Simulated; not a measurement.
**linear Fe chain: how converged is the conductance?**

Aim: which of lead length, box width, cutoff and smearing moves the conductance, and what does each cost?

Calculated with an electronic-structure code; DFT PBE, plane waves, PAW; relaxation of a chain's period, in the first sound run; inputs show where later runs differ.

### 1. Starting point

The cell holds 1 atom: 1 Fe. Its edges and angles: a = 7.500 Å, b = 7.500 Å, c = 2.455 Å, α = 90.0°, β = 90.0°, γ = 90.0°. Vacuum lies along a and b. The structure's axis is c.

### 2. Relaxing the period

Band widths follow the bond lengths, so the chain is relaxed first. The atoms and the third cell vector are free; the box across stays fixed as vacuum. Moments are seeded so that a magnetic state can form if it lies lower. A Fermi-Dirac smearing is set since the result may be a metal. The pressure printed is a third of the stress's trace over the whole box, vacuum included; only the stress along the axis is relaxed.

Contents of input.yaml:

```yaml
crystal:
  lattice:
    - [7.5, 0.0, 0.0]
    - [0.0, 7.5, 0.0]
    - [0.0, 0.0, 2.4552]
  atoms:
    - { symbol: Fe, position: [0.5, 0.5, 0.0], spin: 3.0 }
magnetization:
  spin_polarized: true
kpoints:
  mp_grid: { grid: [1, 1, 33] }
scf:
  occupations: { method: fermi_dirac, width: 0.05 }
hamiltonian:
  xc: pbe
relax:
  cell: { fix: [a, b, alpha, beta, gamma] }
  max_steps: 60
```

On the command line:

```bash
$ dft run input.yaml --threads 4 --pin off --max-ram 8192MiB --backend cpu --events-out ev --progress --plain --runs-dir out
```

Numbers of over 12 decimals in the logs are rounded to 6 here.

The log of the run:

```text
Engine: dft, x86_64-unknown-linux-gnu
Pseudopotentials: kind: paw
Pseudopotential: Fe, paw, valence charge 16, recommended cutoff 420 eV (normal), Fe.paw
Functional definition: PBE
  parameter kappa = 0.804
  parameter beta = 0.066725
  exchange = pbe_x(kappa = kappa, mu = beta*pi^2/3)
  correlation = pbe_c(beta = beta)
Crystal: 1 atoms, lattice volume = 138.105 Å³
Basis set: ecut = 420 eV, 2681 PW (Γ), exchange–correlation on 108×108×36 points (8 copies of the dense FFT grid, shifted against one another)
Bands: 14, of which v1, the nominal top of the filled ones, is band 8 counted from 1 (7 counted from 0)
Symmetry: 16 space group operations
Space group: P4/mmm (ITA 123), of the structure as read, at distance tolerance 5.2e-5 Å
Magnetic group: BNS 123.339 (UNI 999), of the structure as read, at distance tolerance 5.2e-5 Å
k-points: 17 of 33
Non-local potential: Fe, projectors of the file, l = 0: 3, l = 1: 2, l = 2: 3, l = 3: 1
PAW form: soft (Blöchl's): semilocal exchange-correlation on the pseudo side does not see the compensation charge
PAW one-centre angular grid: Fe, 590 points (default); XC on 64 Gauss nodes
Initial density: superposition of atomic densities (neutral atoms: chi_scale 0, normalization atom)
Starting moments: Σ|m| = 3 μB on 1 of 1 site
Initial wavefunctions: pseudopotential atomic-orbital guess
Functional: x = pbe(κ = 0.804, μ = 0.219515), c = pbe(β = 0.066725)
SCF iter   1: F=—  HF=-4476.457059 eV  |F-HF|=—  |Δ(HF+E_count)|=         —  Δρ=2.84e-2 (↑2.84e-2 ↓1.73e-2)  dr2=1.28e0  dr2_m=4.54e-1  M=3.444 μB ∫|m|=3.450 μB  β_m=0.30  ethr=3.10e-3  ⟨swp⟩=5.3  Hψ=2705  notcnv=0
Mixer restart at iter 1: flushing history
preconditioner: auto → LDOS  [metal: Δε(μ)=0.018 eV  Ē_g=5.760 eV  σ=0.050 eV  W_gap=0.09  n_scr=20 (ndim 8)  ℏωp=8.9 eV  f_vac=0.670  D(μ)=4.97/eV (n_scr^D=28)]
spin=Collinear: LDOS preconditioning applied to the charge; magnetization (m = ρ↑ − ρ↓) channel mixes plain (no charge-response kernel on spin).
SCF iter   2: F=—  HF=-4476.757403 eV  |F-HF|=—  |Δ(HF+E_count)|=   3.00e-1  Δρ=1.62e-2 (↑1.62e-2 ↓1.42e-2)  dr2=4.07e-1  dr2_m=2.33e-1  M=3.473 μB ∫|m|=3.481 μB  β_m=0.55  ethr=3.10e-3  ⟨swp⟩=2.6  Hψ=1076  notcnv=0  defer=6
SCF iter   3: F=—  HF=-4477.140732 eV  |F-HF|=—  |Δ(HF+E_count)|=   3.83e-1  Δρ=3.51e-3 (↑3.51e-3 ↓3.42e-3)  dr2=1.80e-2  dr2_m=9.13e-3  M=3.412 μB ∫|m|=3.432 μB  β_m=0.58  ethr=2.54e-3  ⟨swp⟩=3.1  Hψ=886  notcnv=0  defer=6
SCF iter   4: F=—  HF=-4477.184565 eV  |F-HF|=—  |Δ(HF+E_count)|=         —  Δρ=2.33e-3 (↑1.04e-3 ↓2.33e-3)  dr2=2.62e-3  dr2_m=2.05e-3  M=3.401 μB ∫|m|=3.425 μB  β_m=0.58  ethr=1.13e-4  ⟨swp⟩=3.0  Hψ=1066  notcnv=0  defer=6
Mixer restart at iter 4: flushing history
SCF iter   5: F=—  HF=-4477.191093 eV  |F-HF|=—  |Δ(HF+E_count)|=   6.53e-3  Δρ=1.54e-3 (↑4.81e-4 ↓1.54e-3)  dr2=7.45e-4  dr2_m=9.26e-4  M=3.396 μB ∫|m|=3.420 μB  β_m=0.79  ethr=1.64e-5  ⟨swp⟩=2.1  Hψ=819  notcnv=0  defer=6
SCF iter   6: F=—  HF=-4477.194586 eV  |F-HF|=—  |Δ(HF+E_count)|=   3.49e-3  Δρ=5.18e-4 (↑3.46e-4 ↓5.18e-4)  dr2=2.59e-4  dr2_m=9.40e-5  M=3.395 μB ∫|m|=3.418 μB  β_m=0.79  ethr=4.65e-6  ⟨swp⟩=2.1  Hψ=949  notcnv=0  defer=6
SCF iter   7: F=—  HF=-4477.194666 eV  |F-HF|=—  |Δ(HF+E_count)|=   8.03e-5  Δρ=3.04e-4 (↑1.60e-4 ↓3.04e-4)  dr2=9.61e-5  dr2_m=3.35e-5  M=3.395 μB ∫|m|=3.418 μB  β_m=0.90  ethr=1.62e-6  ⟨swp⟩=2.0  Hψ=911  notcnv=0  defer=6
SCF iter   8: F=—  HF=-4477.194678 eV  |F-HF|=—  |Δ(HF+E_count)|=   1.15e-5  Δρ=1.33e-4 (↑6.12e-5 ↓1.33e-4)  dr2=6.02e-6  dr2_m=9.58e-6  M=3.395 μB ∫|m|=3.418 μB  β_m=0.82  ethr=6.01e-7  ⟨swp⟩=2.0  Hψ=786  notcnv=0  defer=6
SCF iter   9: F=—  HF=-4477.194698 eV  |F-HF|=—  |Δ(HF+E_count)|=   1.96e-5  Δρ=9.26e-5 (↑1.60e-5 ↓9.26e-5)  dr2=1.94e-6  dr2_m=3.29e-6  M=3.395 μB ∫|m|=3.418 μB  β_m=0.91  ethr=3.76e-8  ⟨swp⟩=2.2  Hψ=845  notcnv=0  defer=6
SCF iter  10: F=—  HF=-4477.194706 eV  |F-HF|=—  |Δ(HF+E_count)|=   8.05e-6  Δρ=2.65e-5 (↑7.43e-6 ↓2.65e-5)  dr2=4.98e-7  dr2_m=2.00e-7  M=3.395 μB ∫|m|=3.418 μB  β_m=0.96  ethr=1.21e-8  ⟨swp⟩=2.0  Hψ=893  notcnv=0  defer=6
SCF iter  11: F=—  HF=-4477.194706 eV  |F-HF|=—  |Δ(HF+E_count)|=   5.81e-7  Δρ=3.88e-6 (↑2.05e-6 ↓3.88e-6)  dr2=7.30e-9  dr2_m=7.30e-9  M=3.395 μB ∫|m|=3.418 μB  β_m=0.97  ethr=3.11e-9  ⟨swp⟩=2.0  Hψ=770  notcnv=0  defer=6
SCF iter  12: F=-4477.194706 eV  HF=-4477.194706 eV  |F-HF|=8.01e-9  |Δ(HF+E_count)|=   2.84e-9  Δρ=1.85e-6 (↑1.79e-6 ↓1.85e-6)  dr2=9.92e-9  dr2_m=7.83e-10  M=3.395 μB ∫|m|=3.418 μB  ethr=4.56e-11  ⟨swp⟩=1.6  Hψ=1425  notcnv=0
SCF 1 converged in 12 iterations: F = -4477.194706 eV  dr2 = 9.92e-9
  greatest PAW one-centre occupation: 1.004 electrons in one spin orbital (limit 2), on the Fe atom at site 0 (counted from 0), in its partial waves of l = 1
relax step   1: F+E_penalty+E_count = -4477.19470630 eV  Δ(F+E_penalty+E_count) = +0.000e0 eV  max|allowed force component| = 0.000e0 eV/Å  Δτ_max = 0.0000 Å  P = -0.889 GPa  Ω = 138.105 Å³  fix = [a, b, alpha, beta, gamma]  reactions: a -0.180, b -0.180 GPa  (12 SCF iters, dr2 threshold 1.00e-7 eV, accepted)
Crystal: 1 atoms, lattice volume = 134.192 Å³
Basis set: ecut = 420 eV, 2615 PW (Γ), exchange–correlation on 108×108×36 points (8 copies of the dense FFT grid, shifted against one another)
Initial density: handed on by an earlier stage of this run
Starting moments: Σ|m| = 3 μB on 1 of 1 site; this step starts from the density that it was given
Initial wavefunctions: those handed on with the density
iter 1 solved again at ethr=3.14e-5 eV; its pass at ethr=3.10e-3 eV (dr2=5.02e-3 eV) is discarded
SCF iter   1: F=—  HF=-4477.242184 eV  |F-HF|=—  |Δ(HF+E_count)|=         —  Δρ=1.99e-3 (↑9.89e-4 ↓1.99e-3)  dr2=5.90e-3  dr2_m=7.88e-4  M=3.393 μB ∫|m|=3.413 μB  β_m=0.30  ethr=3.14e-5  ⟨swp⟩=2.2  Hψ=3172  notcnv=0
preconditioner: auto → LDOS  [metal: Δε(μ)=0.047 eV  Ē_g=5.840 eV  σ=0.050 eV  W_gap=0.23  n_scr=20 (ndim 8)  ℏωp=9.1 eV  f_vac=0.699  D(μ)=2.36/eV (n_scr^D=12)]
spin=Collinear: LDOS preconditioning applied to the charge; magnetization (m = ρ↑ − ρ↓) channel mixes plain (no charge-response kernel on spin).
SCF iter   2: F=—  HF=-4477.241359 eV  |F-HF|=—  |Δ(HF+E_count)|=   8.25e-4  Δρ=1.30e-3 (↑4.64e-4 ↓1.30e-3)  dr2=1.94e-3  dr2_m=4.04e-4  M=3.393 μB ∫|m|=3.412 μB  β_m=0.53  ethr=3.14e-5  ⟨swp⟩=2.0  Hψ=618  notcnv=0
SCF iter   3: F=—  HF=-4477.241576 eV  |F-HF|=—  |Δ(HF+E_count)|=   2.18e-4  Δρ=2.50e-4 (↑1.94e-4 ↓2.50e-4)  dr2=7.41e-5  dr2_m=3.32e-5  M=3.392 μB ∫|m|=3.411 μB  β_m=0.53  ethr=1.21e-5  ⟨swp⟩=2.2  Hψ=736  notcnv=0
[...]
SCF iter   3: F=—  HF=-4477.272489 eV  |F-HF|=—  |Δ(HF+E_count)|=   5.79e-3  Δρ=1.00e-3 (↑1.00e-3 ↓5.82e-4)  dr2=2.45e-4  dr2_m=6.39e-4  M=3.329 μB ∫|m|=3.346 μB  β_m=0.71  ethr=1.46e-5  ⟨swp⟩=2.3  Hψ=892  notcnv=0
SCF iter   4: F=—  HF=-4477.273075 eV  |F-HF|=—  |Δ(HF+E_count)|=   5.86e-4  Δρ=5.21e-4 (↑1.75e-4 ↓5.21e-4)  dr2=1.75e-4  dr2_m=1.13e-4  M=3.314 μB ∫|m|=3.331 μB  β_m=0.85  ethr=1.53e-6  ⟨swp⟩=2.1  Hψ=945  notcnv=0
SCF iter   5: F=—  HF=-4477.273131 eV  |F-HF|=—  |Δ(HF+E_count)|=   5.61e-5  Δρ=5.47e-5 (↑2.35e-5 ↓5.47e-5)  dr2=9.54e-7  dr2_m=1.53e-6  M=3.311 μB ∫|m|=3.328 μB  β_m=0.93  ethr=1.09e-6  ⟨swp⟩=2.8  Hψ=920  notcnv=0
SCF iter   6: F=—  HF=-4477.273135 eV  |F-HF|=—  |Δ(HF+E_count)|=   4.14e-6  Δρ=2.37e-5 (↑2.28e-5 ↓2.37e-5)  dr2=5.88e-7  dr2_m=4.12e-7  M=3.311 μB ∫|m|=3.328 μB  β_m=0.94  ethr=5.96e-9  ⟨swp⟩=2.4  Hψ=961  notcnv=0
SCF iter   7: F=—  HF=-4477.273135 eV  |F-HF|=—  |Δ(HF+E_count)|=   4.18e-7  Δρ=1.13e-5 (↑2.78e-6 ↓1.13e-5)  dr2=1.19e-7  dr2_m=3.37e-8  M=3.310 μB ∫|m|=3.328 μB  β_m=0.97  ethr=3.68e-9  ⟨swp⟩=2.8  Hψ=825  notcnv=0
SCF iter   8: F=—  HF=-4477.273135 eV  |F-HF|=—  |Δ(HF+E_count)|=   3.58e-8  Δρ=1.07e-6 (↑1.07e-6 ↓5.37e-7)  dr2=2.37e-9  dr2_m=4.09e-10  M=3.310 μB ∫|m|=3.328 μB  β_m=0.94  ethr=7.45e-10  ⟨swp⟩=2.9  Hψ=796  notcnv=0
SCF iter   9: F=-4477.273135 eV  HF=-4477.273135 eV  |F-HF|=2.36e-11  |Δ(HF+E_count)|=  9.98e-10  Δρ=6.39e-7 (↑1.51e-7 ↓6.39e-7)  dr2=1.69e-10  dr2_m=1.18e-10  M=3.310 μB ∫|m|=3.328 μB  ethr=1.48e-11  ⟨swp⟩=2.0  Hψ=1475  notcnv=0
SCF 3 converged in 9 iterations: F = -4477.273135 eV  dr2 = 1.69e-10
  greatest PAW one-centre occupation: 1.005 electrons in one spin orbital (limit 2), on the Fe atom at site 0 (counted from 0), in its partial waves of l = 1
relax step   3: F+E_penalty+E_count = -4477.27313533 eV  Δ(F+E_penalty+E_count) = -3.144e-2 eV  max|allowed force component| = 0.000e0 eV/Å  Δτ_max = 0.0000 Å  P = -0.107 GPa  Ω = 127.460 Å³  energy of the carried Pulay correction = +5.786e-4 eV  fix = [a, b, alpha, beta, gamma]  reactions: a -0.184, b -0.184 GPa  (9 SCF iters, dr2 threshold 1.00e-7 eV, accepted)
Basis set: ecut = 420 eV, 2511 PW (Γ), exchange–correlation on 108×108×32 points (8 copies of the dense FFT grid, shifted against one another)
Initial wavefunctions: pseudopotential atomic-orbital guess (no wavefunctions were taken with the density)
iter 1 solved again at ethr=1.02e-7 eV; its pass at ethr=3.10e-3 eV (dr2=1.64e-5 eV) is discarded
SCF iter   1: F=—  HF=-4477.272477 eV  |F-HF|=—  |Δ(HF+E_count)|=         —  Δρ=7.12e-5 (↑4.36e-5 ↓7.12e-5)  dr2=9.32e-6  dr2_m=4.98e-7  M=3.311 μB ∫|m|=3.329 μB  β_m=0.65  ethr=1.02e-7  ⟨swp⟩=3.1  Hψ=3973  notcnv=0
preconditioner: auto → LDOS  [metal: Δε(μ)=0.044 eV  Ē_g=6.062 eV  σ=0.050 eV  W_gap=0.21  n_scr=8 (ndim 8)  ℏωp=9.3 eV  f_vac=0.704  D(μ)=2.16/eV (n_scr^D=12)]
spin=Collinear: LDOS preconditioning applied to the charge; magnetization (m = ρ↑ − ρ↓) channel mixes plain (no charge-response kernel on spin).
SCF iter   2: F=—  HF=-4477.272480 eV  |F-HF|=—  |Δ(HF+E_count)|=   3.24e-6  Δρ=5.35e-5 (↑5.35e-5 ↓2.89e-5)  dr2=6.53e-6  dr2_m=2.31e-7  M=3.311 μB ∫|m|=3.328 μB  β_m=0.58  ethr=5.82e-8  ⟨swp⟩=2.0  Hψ=784  notcnv=0
SCF iter   3: F=—  HF=-4477.272479 eV  |F-HF|=—  |Δ(HF+E_count)|=   1.57e-6  Δρ=1.57e-5 (↑1.57e-5 ↓1.41e-5)  dr2=3.44e-7  dr2_m=1.57e-7  M=3.310 μB ∫|m|=3.328 μB  β_m=0.63  ethr=4.08e-8  ⟨swp⟩=2.0  Hψ=591  notcnv=0
SCF iter   4: F=—  HF=-4477.272479 eV  |F-HF|=—  |Δ(HF+E_count)|=   5.51e-8  Δρ=1.30e-5 (↑1.30e-5 ↓3.76e-6)  dr2=2.63e-7  dr2_m=4.36e-8  M=3.310 μB ∫|m|=3.328 μB  β_m=0.69  ethr=2.15e-9  ⟨swp⟩=2.1  Hψ=895  notcnv=0
SCF iter   5: F=—  HF=-4477.272479 eV  |F-HF|=—  |Δ(HF+E_count)|=   1.30e-8  Δρ=2.02e-6 (↑2.02e-6 ↓1.49e-6)  dr2=1.99e-9  dr2_m=2.99e-9  M=3.310 μB ∫|m|=3.328 μB  β_m=0.84  ethr=1.64e-9  ⟨swp⟩=2.0  Hψ=681  notcnv=0
SCF iter   6: F=—  HF=-4477.272479 eV  |F-HF|=—  |Δ(HF+E_count)|=   1.28e-8  Δρ=1.32e-6 (↑1.32e-6 ↓6.87e-7)  dr2=8.70e-10  dr2_m=8.62e-10  M=3.310 μB ∫|m|=3.328 μB  β_m=0.92  ethr=1.24e-11  ⟨swp⟩=2.9  Hψ=845  notcnv=0
SCF iter   7: F=—  HF=-4477.272479 eV  |F-HF|=—  |Δ(HF+E_count)|=   9.92e-9  Δρ=3.61e-7 (↑5.68e-8 ↓3.61e-7)  dr2=4.79e-11  dr2_m=4.18e-11  M=3.310 μB ∫|m|=3.328 μB  β_m=0.96  ethr=5.44e-12  ⟨swp⟩=2.6  Hψ=704  notcnv=0
SCF iter   8: F=—  HF=-4477.272479 eV  |F-HF|=—  |Δ(HF+E_count)|=  4.14e-10  Δρ=1.01e-7 (↑1.00e-7 ↓1.01e-7)  dr2=5.02e-12  dr2_m=9.59e-12  M=3.310 μB ∫|m|=3.328 μB  β_m=0.98  ethr=1.00e-12  ⟨swp⟩=2.7  Hψ=732  notcnv=0
SCF iter   9: F=-4477.272479 eV  HF=-4477.272479 eV  |F-HF|=4.46e-11  |Δ(HF+E_count)|=  4.55e-12  Δρ=3.11e-8 (↑2.29e-8 ↓3.11e-8)  dr2=2.14e-13  dr2_m=7.72e-13  M=3.310 μB ∫|m|=3.328 μB  ethr=1.00e-12  ⟨swp⟩=3.8  Hψ=1818  notcnv=0
SCF 4 converged in 9 iterations: F = -4477.272479 eV  dr2 = 2.14e-13
relax step   4: F+E_penalty+E_count = -4477.27247853 eV  Δ(F+E_penalty+E_count) = +6.568e-4 eV  max|allowed force component| = 0.000e0 eV/Å  Δτ_max = 0.0000 Å  P = -0.105 GPa  Ω = 127.460 Å³  fix = [a, b, alpha, beta, gamma]  reactions: a -0.182, b -0.182 GPa  stress off target by 5.00e-2 GPa on what of the cell is left free  SCF on the basis re-selected at this cell (its energy is not comparable with the rows above)  (9 SCF iters)
basis re-selected at this cell: Δ(F+E_penalty+E_count) = +6.568e-4 eV, ΔP = +0.002 GPa vs the last step (what re-selecting the basis moved, of the pressure what is left beyond the Pulay correction that the steps carried, after the strain that the cell walked since its last selection, with what the two solves' SCF thresholds leave and, on support functions, any second-order correction that the steps lacked; it is no measure of the basis error at this ecutwfc). The dense FFT grid was sized anew with the basis: this SCF ran on 54×54×16 points, the steps before it on 54×54×18, so part of this shift can come from that change (see relax.cell in the input reference). [rest of the remark cut]
SCF converged after 9 iterations
Magnetization: 3.3103 μB (9.6551 up, 6.3449 down)
Absolute magnetization: 3.3277 μB (∫|ρ↑−ρ↓|, with the PAW one-centre terms)
Spin contamination: 0.0208 ħ² per cell (⟨S²⟩ above its minimum at these occupations)
Per-site moments (μB) at R_I (Å): [(2.954997, 0.934704)]
Free energy (F): -4477.272479 eV
Harris-Foulkes:  -4477.272479 eV  (|F-HF|=4.46e-11)
Internal energy: -4477.254430 eV  (E = F + TS)
E sigma→0 (E₀):  -4477.263454 eV
Entropy (-TS):   -0.018048 eV (-18.048 meV/atom)
Fermi energy:    -1.857543 eV
--- Per-component energies (eV) ---
  E_band       = -539.028838
  E_kinetic    = 346.045517
  E_local      = -5727.297126  (includes V_loc(G=0)·N_el)
  E_nonlocal   = 229.297730
  E_hartree    = 2534.802605
  E_xc         = -112.884804
  E_vxc        = -144.895496  (∫ρ·V_xc dr)
  E_paw        = -1373.772041  (= ΣΔE_a)
  E_vpaw       = -311.785520  (= ΣTr[D̂ρ^β])
  E_aug_tail   = 0.000827  (compensation charges beyond the density's cutoff)
  E_ewald      = -373.447138
  E_smearing   = -0.018048  (= −TS)
  E_closure    = -0.000000  (closes the sum)
  Σ components = -4477.272479   (vs F -4477.272479, Δ=0.00e0)
--- Forces (eV/Å), atoms counted from 1 ---
  atom   1  Fe     0.00000000     0.00000000     0.00000000
  max |Σ_I F_I| component: 2.27e-28 eV/Å
--- Stress (GPa, compression-positive) ---
       -0.181882       0.000000       0.000000
        0.000000      -0.181882       0.000000
        0.000000       0.000000       0.049961
  P = ⅓ Tr σ = -0.1046 GPa (-1.046 kbar)
--- Relaxed structure (3 steps of the walk, 3 accepted, 1 SCFs on fresh bases) ---
  F+E_penalty+E_count = -4477.27247853 eV   max|allowed force component| = 0.000e0 eV/Å   (the final SCF, on the basis selected at the relaxed cell)
  cell:  # Å, volume = 127.4597 Å³
    - [7.5, 0.0, 0.0]
    - [0.0, 7.5, 0.0]
    - [0.0, 0.0, 2.265950]
  atoms:
    - { symbol: Fe, position: [0.5, 0.5, 0.0] }
```

Elapsed: 3.5 s, on 4 threads of AMD EPYC 9R14 (Zen 4), shared host; peak memory 0.47 GiB.

Step by step:

| step | energy less that of the first step (eV) | largest force component (eV/Å) | pressure (GPa) | volume (Å³) |
| --- | --- | --- | --- | --- |
| 1 | 0.0000 | 0.0000 | -0.89 | 138.10 |
| 2 | -0.0470 | 0.0000 | -0.62 | 134.19 |
| 3 | -0.0784 | 0.0000 | -0.11 | 127.46 |
| 4* | -0.0778 | 0.0000 | -0.10 | 127.46 |

Relaxation steps marked * repeat the geometry before them on a plane-wave basis chosen anew for their cell, so energy and pressure can jump there.

| cell as run | before | after | change |
| --- | --- | --- | --- |
| c (Å) | 2.455 | 2.266 | -7.7 % |

Final coordinates:

```xyz
1
Lattice="7.5000 0.0000 0.0000 0.0000 7.5000 0.0000 0.0000 0.0000 2.2659" Properties=species:S:1:pos:R:3
Fe    3.7500    3.7500    0.0000
```

This step gave:

* energy at zero smearing: -4477.2635 eV
* total moment: 3.310 μB
* absolute moment: 3.328 μB
* cell length along the wire: 2.266 Å

Site moment by atom:

| atom | site moment (μB) |
| --- | --- |
| Fe1 | 2.95 |

The cell's length comes to 2.266 Å with an absolute moment of 3.33 μB a cell.

[end of part 1 of 4]

[Logs are printed without paths, hosts, clocks, repeated set-up lines and the standing remarks that a program may print on its own settings, such as how far it seeks lower states.]

[Hosts, paths, dates, database ids (printed as entryN), source tags and the programs' standing remarks are cut or masked in the printed files.]
